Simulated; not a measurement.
An input for the program (Rb2NiF6 (started from the K2PtCl6 type) (Fm-3m)):

The structure was built from a prototype and need not be the compound's stable phase.

```yaml
crystal:
  lattice:
    - [0.0, 4.39622428, 4.39622428]
    - [4.39622428, 0.0, 4.39622428]
    - [4.39622428, 4.39622428, 0.0]
  atoms:
    - { symbol: Rb, position: [0.25, 0.25, 0.25] }
    - { symbol: Rb, position: [0.75, 0.75, 0.75] }
    - { symbol: Ni, position: [0.0, 0.0, 0.0] }
    - { symbol: F, position: [0.2286052612, 0.2286052612, 0.7713947388] }
    - { symbol: F, position: [0.7713947388, 0.7713947388, 0.2286052612] }
    - { symbol: F, position: [0.2286052612, 0.7713947388, 0.2286052612] }
    - { symbol: F, position: [0.7713947388, 0.2286052612, 0.7713947388] }
    - { symbol: F, position: [0.7713947388, 0.2286052612, 0.2286052612] }
    - { symbol: F, position: [0.2286052612, 0.7713947388, 0.7713947388] }
kpoints:
  mp_grid: { grid: [4, 4, 4] }
hamiltonian:
  xc: lda
scf:
  occupations: { method: fermi_dirac, width: 0.02 }
relax:
  f_tol: 0.01
  max_steps: 80
  cell: {}
output:
  write_density: true
  write_potential: true
  elf: true
  volumetric_format: npy
```

```sh
dft run input.yaml --threads 4 --pin off --max-ram 14745MiB --backend cpu --events-out ev --progress --plain --runs-dir out
```

Estimate wall time and host memory on 4 threads of Arm Neoverse V1, shared host.

It took 17 s; on shared hardware allow 8.4 s to 34 s. Peak host memory was 0.52 GiB. The sizes that set the cost: 2685 plane waves a state, 8 irreducible k points and 112 SCF cycles.

[Paths, hosts, dates, memory and timing lines, banners, echoed tables and standing remarks are left out of the program output.]

[Logs are printed without paths, hosts, clocks, repeated set-up lines and the standing remarks that a program may print on its own settings, such as how far it seeks lower states.]

[Runs of the session that timed out or met a known fault of the program may be left out.]

[Hosts, paths, dates, database ids (printed as entryN), source tags and the programs' standing remarks are cut or masked in the printed files.]
